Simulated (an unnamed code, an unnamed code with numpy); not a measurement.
# LuP (invented, zincblende type): hot electrons and the phonons, part 2 of 3

Wanted: frequencies and pressure of LuP (invented, zincblende type) with hot electrons and cold ions. The cell was relaxed beforehand at this level; its volume lies 32.2 % under that of the starting entry.

unnamed code; DFT LDA, scalar-relativistic, plane waves, PAW.

So far. Step 3 (Ground state, smearing width 0.05 eV, width 0.05 eV): At this level the gap is 1.45 eV on the k-mesh of the self-consistent run, which can miss the band edges. The relaxed cell has a = 6.027 Å (conventional setting).

### 4. Phonons, smearing width 0.05 eV, width 0.05 eV

The force constants come from the linear response of the density to a displacement.

input.yaml

```yaml
crystal:
  lattice:
    - [0.0, 3.0133163476, 3.0133163476]
    - [3.0133163476, 0.0, 3.0133163476]
    - [3.0133163476, 3.0133163476, 0.0]
  atoms:
    - { symbol: Lu, position: [0.0, 0.0, 0.0] }
    - { symbol: P, position: [0.75, 0.75, 0.75] }
kpoints:
  mp_grid: { grid: [10, 10, 10] }
hamiltonian:
  xc: lda
scf:
  occupations: { method: fermi_dirac, width: 0.05 }
  n_extra_bands: 8
output:
  eigenvalues: true
phonons:
  method: dfpt
  qmesh: [2, 2, 2]
  temperatures: { t_max: 1000, t_step: 50 }
  qpath:
    path:
      - [[0.0, 0.0, 0.0], [-0.5, -0.5, 0.0], [-0.375, -0.375, 0.25]]
      - [[-0.375, 0.0, 0.375], [0.0, 0.0, 0.0], [0.0, 0.0, 0.5], [-0.5, -0.25, 0.25], [-0.5, -0.5, 0.0]]
    npoints: 10
```

The run is started by

```bash
$ dft run input.yaml --threads 4 --pin off --max-ram 8192MiB --backend cpu --events-out ev --progress --plain --runs-dir out
```

Numbers of over 12 decimals in the logs are rounded to 6 here.

Log:

```text
Warning: phonons: the dynamical matrix that this run interpolates holds no multipole term above the dipole-dipole one, and a site of this crystal is no centre of inversion, so its interpolated transverse optical and acoustic branches and sound speeds can stay off near Gamma, and the density of states and the thermodynamics with them. What a run solves at a wave vector of phonons.qpoints, Gamma apart, where the deck admits one, is free of this, and under fd what a larger phonons.supercell samples
[...]
Crystal: 2 atoms, lattice volume = 54.722 Å³
Basis set: ecut = 420 eV, 1067 PW (Γ), exchange–correlation on 60×60×60 points (8 copies of the dense FFT grid, shifted against one another)
Bands: 23, of which v1, the nominal top of the filled ones, is band 15 counted from 1 (14 counted from 0)
Symmetry: 24 space group operations
k-points: 47 of 1000 (time reversal used)
[...]
SCF iter   1: F=—  HF=-15220.861325 eV  |F-HF|=—  |Δ(HF+E_count)|=         —  Δρ=4.17e-3  dr2=8.35e-3  ethr=1.77e-3  ⟨swp⟩=6.1  Hψ=6287  notcnv=0  defer=35
[...]
SCF iter   9: F=-15220.858263 eV  HF=-15220.858263 eV  |F-HF|=3.64e-12  |Δ(HF+E_count)|=  3.64e-12  Δρ=1.25e-7  dr2=3.04e-12  ethr=1.00e-12  ⟨swp⟩=14.3  Hψ=7797  notcnv=0
SCF 1 converged in 9 iterations: F = -15220.858263 eV  dr2 = 3.04e-12
[...]
SCF iter   1: F=—  HF=-15220.858263 eV  |F-HF|=—  |Δ(HF+E_count)|=         —  Δρ=7.17e-7  dr2=1.00e-10  ethr=2.32e-8  ⟨swp⟩=5.0  Hψ=10809  notcnv=0
eigensolver tolerance schedule: the retry pair's looser diagonalisation over-reported the residual by 69449.83 of it (diagonalisation noise at 1.08 of the residual, at the tolerance the schedule requests for it); recorded, not acted on — ethr = c·dr2/N_el stays at c = 1.0e-1
[...]
SCF iter   2: F=—  HF=-15220.858263 eV  |F-HF|=—  |Δ(HF+E_count)|=   3.62e-8  Δρ=5.02e-7  dr2=9.10e-11  ethr=1.00e-12  ⟨swp⟩=4.8  Hψ=3511  notcnv=0
[...]
SCF iter   4: F=-15220.858263 eV  HF=-15220.858263 eV  |F-HF|=1.82e-12  |Δ(HF+E_count)|=  1.82e-12  Δρ=2.01e-7  dr2=4.71e-12  ethr=1.00e-12  ⟨swp⟩=6.3  Hψ=4536  notcnv=0
SCF 2 converged in 4 iterations: F = -15220.858263 eV  dr2 = 4.71e-12
k-points: 171 of 1000 (irreducible under 4 space group operations, time reversal used)
[...]
SCF iter   3: F=-15220.858263 eV  HF=-15220.858263 eV  |F-HF|=2.18e-11  |Δ(HF+E_count)|=  6.18e-11  Δρ=3.71e-7  dr2=3.77e-11  ethr=1.00e-12  ⟨swp⟩=2.3  Hψ=12293  notcnv=0
SCF 3 converged in 3 iterations: F = -15220.858263 eV  dr2 = 3.77e-11
NSCF: frozen V_eff on 2 k-points
DFPT response loops at Γ: preconditioner auto → none (the input reference at scf.mixing.eps_inf says where Resta's filter doesn't serve); β = 0.50; Broyden in place of MSR1
── the response to a field inside a basis, on 10×10×10 k-points: an SCF that follows is theirs, and a resumed run solves both again ──
Bands: 16, of which v1, the nominal top of the filled ones, is band 15 counted from 1 (14 counted from 0)
k-points: 110 of 1000 (irreducible under 6 space group operations, time reversal used)
[...]
Eigensolver: Dense (110 Hₖ)
SCF iter   1: F=—  HF=-15220.856584 eV  |F-HF|=—  |Δ(HF+E_count)|=         —  Δρ=8.31e-5  dr2=6.83e-7  ethr=1.00e-1
[...]
SCF iter   4: F=-15220.856583 eV  HF=-15220.856583 eV  |F-HF|=8.03e-9  |Δ(HF+E_count)|=   1.45e-8  Δρ=1.25e-5  dr2=1.57e-8  ethr=2.78e-10
SCF 1 converged in 4 iterations: F = -15220.856583 eV  dr2 = 1.57e-8
[...]
WARN: eigensolver did not converge in 4 slots of this pass, the one above among them; of largest residual over every band (k=24): 1 band(s) unlocked (lowest unlocked band 22, counted from 0; max residual 2.52e-4 eV among the unlocked bands, 2.52e-4 eV over every band); of lowest unlocked band (k=7): band 22
[...]
DFPT response loops at q = (0, 0, -0.5) (fractional): preconditioner auto → Resta (q_TF=auto, 2.468 Å⁻¹)  ε∞=6.4 (no band partly filled); β = 1.00, the filter's whole step (`scf.mixing.beta` (0.50) is not read by the response loops at its default; to damp them type it under 1.00, their step now; it binds the ground state too); Broyden in place of MSR1
[...]
SCF converged after 9 iterations
Free energy (F): -15220.858263 eV
[...]
Internal energy: -15220.858263 eV  (E = F + TS)
E sigma→0 (E₀):  -15220.858263 eV
Entropy (-TS):   -0.000000 eV (-0.000 meV/atom)
Fermi energy:    8.320651 eV
[...]
--- Band table (eV; the first three rows and the last of 47) ---
  k-point 0: bands = [... 11 lower, 3.8504, 6.7152, 6.7152, 6.7152, 10.6703, 11.2789, 11.2789, 15.2328, ... 4 higher]
  k-point 1: bands = [... 11 lower, 3.8505, 6.4774, 6.7569, 6.7569, 11.0870, 11.1950, 11.1950, 14.9110, ... 4 higher]
  k-point 2: bands = [... 11 lower, 3.8507, 6.0063, 6.8571, 6.8571, 11.0825, 11.0825, 11.9557, 14.0937, ... 4 higher]
  k-point 46: bands = [... 11 lower, 3.8597, 5.6438, 6.3871, 7.4836, 9.1657, 11.0946, 12.1847, 12.9151, ... 4 higher]
--- Phonons (Γ-DFPT): 2 representative perturbations + reference (Σ response iterations 6) ---
  ASR residual: 1.012e-4 → 0.000e0 eV/Å²; symmetrization residual: 8.191e-7 eV/Å²
  ASR residual per site (eV/Å²): 1.01e-4 5.53e-6
  Γ frequencies (cm⁻¹): 0.00 0.00 0.00 287.42 287.42 287.42
  Unit cell's response to a homogeneous field: 3 representative field directions (Σ response iterations 18)
  ε∞ (high-frequency dielectric tensor):
        7.462540     0.000000    -0.000000
        0.000000     7.462540     0.000000
       -0.000000     0.000000     7.462540
  ε⁰ (static dielectric tensor): not given — the deck does not say what the cell's rigid motions are, and on a molecule in a box or a wire the rigid rotations would enter the sum over the modes at Γ. For a crystal or a slab, whose only rigid motions are the translations, set phonons.rigid_motions: translations.
  Born effective charges Z* (e; rows j = field, columns β = displacement):
    site 0:
         2.72121    0.00000   -0.00000
        -0.00000    2.72121    0.00000
         0.00000    0.00000    2.72121
    site 1:
        -2.72121   -0.00000    0.00000
         0.00000   -2.72121   -0.00000
        -0.00000   -0.00000   -2.72121
  Z* charge neutrality: 3.506e-4 e pre-enforcement
  solved inside a basis spanned on the 10×10×10 k-mesh, on 10×10×10 k-points, its susceptibility summed on 14×14×14: ε∞ is read to err by 1.9e-2, Z* by 2.6e-2 e; Z* is corrected for what the basis lacks
  optical modes at Γ without the LO–TO term, one row a degenerate level:
      ω (cm⁻¹)  modes    IR ((D/Å)²/amu)
        287.42      3            19.4761
  optical modes at Γ + LO–TO along q̂ = [1.0000, 0.0000, 0.0000]:
      ω (cm⁻¹)  modes    IR ((D/Å)²/amu)
        287.42      2            12.9840
        341.34      1             6.4920
  optical modes at Γ + LO–TO along q̂ = [0.0000, 1.0000, 0.0000]:
      ω (cm⁻¹)  modes    IR ((D/Å)²/amu)
        287.42      2            12.9840
        341.34      1             6.4920
  optical modes at Γ + LO–TO along q̂ = [0.0000, 0.0000, 1.0000]:
      ω (cm⁻¹)  modes    IR ((D/Å)²/amu)
        287.42      2            12.9840
        341.34      1             6.4920
--- Phonons (arbitrary-q DFPT): 3 irreducible q on the 2×2×2 mesh ---
  q = [0.0000, 0.0000, 0.0000] (star 1, of the zone-centre solve; hermiticity 2.05e-7, symmetrization 1.06e-12): -0.00 0.00 0.00 287.42 287.42 287.42
  q = [0.0000, 0.0000, -0.5000] (star 4, 2 solved perturbations on 282 of 1000 k-point pairs; hermiticity 3.92e-8, symmetrization 4.93e-12): 33.65 33.65 128.49 276.86 276.86 303.13
  q = [0.0000, -0.5000, -0.5000] (star 3, 4 solved perturbations in 546 linear systems a pass and spin channel, the states on 171 of 1000 k-point pairs; hermiticity 1.85e-7, symmetrization 4.18e-13): 56.93 56.93 139.83 267.63 267.63 299.12
  sum rule: each row above includes the acoustic sum rule's correction from the zone centre's row sums; it moved no ω² by more than (0.40 cm⁻¹)²
  mesh force constants: q→R imaginary residual 4.88e-17; ASR residual 1.012e-4 → 0.000e0 eV/Å²; symmetrization residual 7.105e-15 eV/Å²
  interpolated dispersion: 63 rows × 6 modes
  density of states and harmonic sums: on the 18×18×18 q-mesh, interpolated from the force constants of a 2×2×2 supercell (with the dipole–dipole term)
  largest difference from the sums on the solved wave vectors: F 6.77e-2 eV, S 1.00e-4 and C_V 3.22e-5 eV/K
  zero-point energy: 0.066519 eV/cell   skipped modes (ω ≤ 0): 3   left out of the sums: 8.57e-5 of the cell's modes: C_V's classical limit lies that fraction below 3 k_B per atom; for a crystal, a wire or a layer, F and S can be off by more, and a phonons.interpolated_qmesh denser along its periods is the remedy for the sampling
```

Elapsed: 60 s, on 4 threads of Arm Neoverse V2, shared host; peak memory 1.1 GiB.

Numbers from this step:

```yaml
gamma_frequencies: 0, 0, 0, 287.4, 287.4, 287.4 cm⁻¹ (negative: imaginary), no LO-TO term
eps_static_absent: rigid_motions_undeclared
lowest_on_path: 0 cm⁻¹
zero_point_energy: 0.06652 eV/cell
point_group: -43m
unstable_on_mesh: no
share_imaginary: 0
highest_frequency: 340.1 cm⁻¹
mean_frequency: 178.8 cm⁻¹
phonon_gap: 139.2, 267.8 cm⁻¹, widest gap in the spectrum
debye_temperature_moment2: 390 K, from the second moment of the spectrum
log_mean_frequency: 134.9 cm⁻¹
```

LO-TO term included. The phonon branches at the labelled points (cm⁻¹):

```csv
point,branch 1,branch 2,branch 3,branch 4,branch 5,branch 6
Γ,0,0,0,287,287,341
halfway,37,37,96,278,278,322
X,57,57,140,268,268,299
halfway,56,66,137,268,270,297
U,51,80,129,270,274,292
jump to K,51,80,129,270,274,292
halfway,28,59,95,281,281,314
Γ,0,0,0,287,287,341
halfway,24,24,93,282,282,322
L,34,34,128,277,277,303
halfway,46,72,124,274,278,294
W,68,75,127,272,274,289
halfway,62,66,134,270,270,295
X,57,57,140,268,268,299
```

The phonon branches as a text plot (rows in cm⁻¹):

```
    334 |******                   **********
    320 |      **               **          **
    306 |        ******        *              *******           *
    292 |***           ********   *********          ***********
    277 |   ******      ************       *******************
    263 |         *********                                   ***
    249 |
    235 |
    220 |
    206 |
    192 |
    178 |
    164 |
    149 |
    135 |         *********                      **         *****
    121 |        *         **                 ***  *********
    107 |       *            ***             *
     92 |      *                *           *
     78 |    **         *******  *         *          ******
     64 |   *        ***       ** **      *          *   ********
     50 |       ***** *******    *  *              ** ***
     36 |  * ***             ***  **     *    ********
     21 | ***                   ******  * ****
      7 |**                         ******
         Γ           X  U|K            Γ         L        W     X
```

Tetrahedra on 18 18 18, mean over bins of 5 cm⁻¹. Phonon density of states against wavenumber; read off at these points:

wavenumber (cm⁻¹), phonon density of states (1/cm⁻¹/cell) and a bar:
```
        2      0.000 
       12      0.003 
       22      0.011 ##
       32      0.031 #####
       38      0.042 #######
       48      0.045 #######
       52      0.046 #######
       58      0.041 #######
       68      0.026 ####
       78      0.033 #####
       88      0.004 #
       92      0.005 #
      102      0.008 #
      112      0.015 ##
      122      0.057 #########
      132      0.012 ##
      142      0.000 
      148      0.000 
      158      0.000 
      168      0.000 
      178      0.000 
      188      0.000 
      198      0.000 
      202      0.000 
      212      0.000 
      222      0.000 
      232      0.000 
      242      0.000 
      252      0.000 
      258      0.000 
      268      0.020 ###
      278      0.185 ##############################
      288      0.010 ##
      292      0.048 ########
      298      0.046 #######
      308      0.021 ###
      312      0.015 ##
      322      0.009 #
      332      0.005 #
      342      0.000
```

On this path the spectrum ends at 341 cm⁻¹ (at Γ). No branch goes imaginary on this path.

### 5. Self-consistent run, smearing width 0.3 eV, width 0.3 eV

The geometry of step 3 again, with the smearing width changed.

input.yaml, the sections that differ from step 4:

```yaml
scf:
  occupations: { method: fermi_dirac, width: 0.3 }
  n_extra_bands: 8
output:
  forces: true
  stress: true
  eigenvalues: true
  populations: true
# crystal, kpoints, hamiltonian: as in step 4
# phonons: removed
```

Log:

```text
[...]
Crystal: 2 atoms, lattice volume = 54.722 Å³
Basis set: ecut = 420 eV, 1067 PW (Γ)
Bands: 23, of which v1, the nominal top of the filled ones, is band 15 counted from 1 (14 counted from 0)
Symmetry: 24 space group operations
[...]
k-points: 47 of 1000 (time reversal used)
[...]
k-point 2: bands = [... 11 lower, 3.8550, 5.9905, 6.8384, 6.8384, 11.0816, 11.0816, 11.9437, 14.0893, ... 4 higher]
  k-point 46: bands = [... 11 lower, 3.8638, 5.6288, 6.3700, 7.4627, 9.1651, 11.0887, 12.1850, 12.9164, ... 4 higher]
--- Löwdin populations: 2 sites ---
  site symbol       q [e]
     0     Lu     24.4674
     1      P      5.4805
  spilling = 0.001739 (of n_electrons = 30.000000)
[key lines of the parts left out:]
SCF converged after 7 iterations
Free energy (F): -15220.883844 eV
Fermi energy:    8.476779 eV
P = ⅓ Tr σ = -0.0763 GPa (-0.763 kbar)
```

Elapsed: 1.7 s, on 4 threads; peak memory 0.46 GiB.

Against step 3 (now smearing width 0.3 eV and width 0.3 eV), the free energy moves by -12.8 meV an atom, the gap on the ground-state mesh goes from 1.45 to 1.47 eV and the pressure goes from 0.00 to -0.08 GPa.

### 6. Phonons, smearing width 0.3 eV, width 0.3 eV

Against step 4, at the same geometry, the smearing width changes.

input.yaml, the sections that differ from step 5:

```yaml
output:
  eigenvalues: true
phonons:
  method: dfpt
  qmesh: [2, 2, 2]
  temperatures: { t_max: 1000, t_step: 50 }
  qpath:
    path:
      - [[0.0, 0.0, 0.0], [-0.5, -0.5, 0.0], [-0.375, -0.375, 0.25]]
      - [[-0.375, 0.0, 0.375], [0.0, 0.0, 0.0], [0.0, 0.0, 0.5], [-0.5, -0.25, 0.25], [-0.5, -0.5, 0.0]]
    npoints: 10
# crystal, kpoints, hamiltonian, scf: as in step 5
```

Log:

```text
[...]
Crystal: 2 atoms, lattice volume = 54.722 Å³
Basis set: ecut = 420 eV, 1067 PW (Γ), exchange–correlation on 60×60×60 points (8 copies of the dense FFT grid, shifted against one another)
Bands: 23, of which v1, the nominal top of the filled ones, is band 15 counted from 1 (14 counted from 0)
Symmetry: 24 space group operations
k-points: 47 of 1000 (time reversal used)
[...]
optical modes at Γ + LO–TO along q̂ = [0.0000, 1.0000, 0.0000]:
      ω (cm⁻¹)  modes    IR ((D/Å)²/amu)
        286.91      2            12.9840
        340.92      1             6.4920
  optical modes at Γ + LO–TO along q̂ = [0.0000, 0.0000, 1.0000]:
      ω (cm⁻¹)  modes    IR ((D/Å)²/amu)
        286.91      2            12.9840
        340.92      1             6.4920
--- Phonons (arbitrary-q DFPT): 3 irreducible q on the 2×2×2 mesh ---
[...]
interpolated dispersion: 63 rows × 6 modes
[...]
[key lines of the parts left out:]
SCF converged after 9 iterations
Free energy (F): -15220.883844 eV
Fermi energy:    8.476761 eV
```

Run time: 66 s. Hardware: 4 threads; peak memory 1.2 GiB.

Against step 4 (now smearing width 0.3 eV and width 0.3 eV), the free energy moves by -12.8 meV an atom, the gap on the ground-state mesh goes from 1.45 to 1.47 eV and the log mean frequency goes from 135 cm⁻¹ to 132 cm⁻¹.

### 7. Ground state, smearing width 0.7 eV, width 0.7 eV

The geometry of step 5 again, with the smearing width changed.

input.yaml, the sections that differ from step 6:

```yaml
scf:
  occupations: { method: fermi_dirac, width: 0.7 }
  n_extra_bands: 8
output:
  forces: true
  stress: true
  eigenvalues: true
  populations: true
# crystal, kpoints, hamiltonian: as in step 6
# phonons: removed
```

Log:

```text
[...]
Crystal: 2 atoms, lattice volume = 54.722 Å³
Basis set: ecut = 420 eV, 1067 PW (Γ)
Bands: 23, of which v1, the nominal top of the filled ones, is band 15 counted from 1 (14 counted from 0)
Symmetry: 24 space group operations
[...]
k-points: 47 of 1000 (time reversal used)
[...]
k-point 2: bands = [... 11 lower, 3.8443, 5.8982, 6.7286, 6.7286, 11.0884, 11.0884, 11.8774, 14.0728, ... 4 higher]
  k-point 46: bands = [... 11 lower, 3.8526, 5.5392, 6.2674, 7.3363, 9.1758, 11.0648, 12.2014, 12.9361, ... 4 higher]
--- Löwdin populations: 2 sites ---
  site symbol       q [e]
     0     Lu     24.5638
     1      P      5.3663
  spilling = 0.002331 (of n_electrons = 30.000000)
[key lines of the parts left out:]
SCF converged after 9 iterations
Free energy (F): -15221.401594 eV
Fermi energy:    8.635194 eV
P = ⅓ Tr σ = 0.3080 GPa (3.080 kbar)
```

The job ended after 1.8 s (4 threads; peak memory 0.46 GiB).

Against step 5 (now smearing width 0.7 eV and width 0.7 eV), the free energy moves by -258.9 meV an atom, the gap on the ground-state mesh goes from 1.47 to 1.63 eV and the pressure goes from -0.08 to 0.31 GPa.

### 8. Phonons, smearing width 0.7 eV, width 0.7 eV

The geometry of step 6 again, with the smearing width changed.

input.yaml, the sections that differ from step 7:

```yaml
output:
  eigenvalues: true
phonons:
  method: dfpt
  qmesh: [2, 2, 2]
  temperatures: { t_max: 1000, t_step: 50 }
  qpath:
    path:
      - [[0.0, 0.0, 0.0], [-0.5, -0.5, 0.0], [-0.375, -0.375, 0.25]]
      - [[-0.375, 0.0, 0.375], [0.0, 0.0, 0.0], [0.0, 0.0, 0.5], [-0.5, -0.25, 0.25], [-0.5, -0.5, 0.0]]
    npoints: 10
# crystal, kpoints, hamiltonian, scf: as in step 7
```

Log:

```text
[...]
Crystal: 2 atoms, lattice volume = 54.722 Å³
Basis set: ecut = 420 eV, 1067 PW (Γ), exchange–correlation on 60×60×60 points (8 copies of the dense FFT grid, shifted against one another)
Bands: 23, of which v1, the nominal top of the filled ones, is band 15 counted from 1 (14 counted from 0)
Symmetry: 24 space group operations
k-points: 47 of 1000 (time reversal used)
[...]
optical modes at Γ + LO–TO along q̂ = [0.0000, 1.0000, 0.0000]:
      ω (cm⁻¹)  modes    IR ((D/Å)²/amu)
        281.37      2            12.9840
        336.27      1             6.4920
  optical modes at Γ + LO–TO along q̂ = [0.0000, 0.0000, 1.0000]:
      ω (cm⁻¹)  modes    IR ((D/Å)²/amu)
        281.37      2            12.9840
        336.27      1             6.4920
--- Phonons (arbitrary-q DFPT): 3 irreducible q on the 2×2×2 mesh ---
[...]
interpolated dispersion: 63 rows × 6 modes
[...]
[key lines of the parts left out:]
SCF converged after 13 iterations
Free energy (F): -15221.401594 eV
Fermi energy:    8.635232 eV
```

Elapsed: 70 s, on 4 threads; peak memory 1.3 GiB.

Against step 6 (now smearing width 0.7 eV and width 0.7 eV), the free energy moves by -258.9 meV an atom, the gap on the ground-state mesh goes from 1.47 to 1.63 eV, the log mean frequency goes from 132 cm⁻¹ to 113 cm⁻¹ and the mean frequency goes from 177 cm⁻¹ to 167 cm⁻¹.

### 9. The series

This step: DFT LDA, scalar-relativistic, plane waves, PAW (unnamed code with numpy post-processing).

At the cell of the ground state; adiabatic phonons, no LO-TO term. Series, by row:

```csv
Fermi-Dirac width x as an electron temperature (eV),electron temperature (K),pressure change (GPa),gap between the band sets (eV),Fermi level - valence top (eV),largest force component (eV/Å),highest Γ mode (cm⁻¹),lowest optical Γ mode (cm⁻¹),lowest mode off Γ (cm⁻¹)
0.05,580,0,1.448,0.7496,0,287.4,287.4,33.7
0.3,3481,-0.075,1.472,0.9283,0,286.9,286.9,32.7
0.7,8123,0.31,1.627,1.223,0,281.4,281.4,23.9
```

The frequency by Fermi-Dirac width x as an electron temperature:

```csv
Fermi-Dirac width x as an electron temperature (eV),highest Γ mode (cm⁻¹),lowest optical Γ mode (cm⁻¹),lowest mode off Γ (cm⁻¹)
0.050,287,287,33.7
0.300,287,287,32.7
0.700,281,281,23.9
```

[end of part 2 of 3]

[Launcher and loader lines and one remark on files are left out of these logs.]

[Logs are printed without paths, hosts, clocks, repeated set-up lines and the standing remarks that a program may print on its own settings, such as how far it seeks lower states.]

[Hosts, paths, dates, database ids (printed as entryN), source tags and the programs' standing remarks are cut or masked in the printed files.]
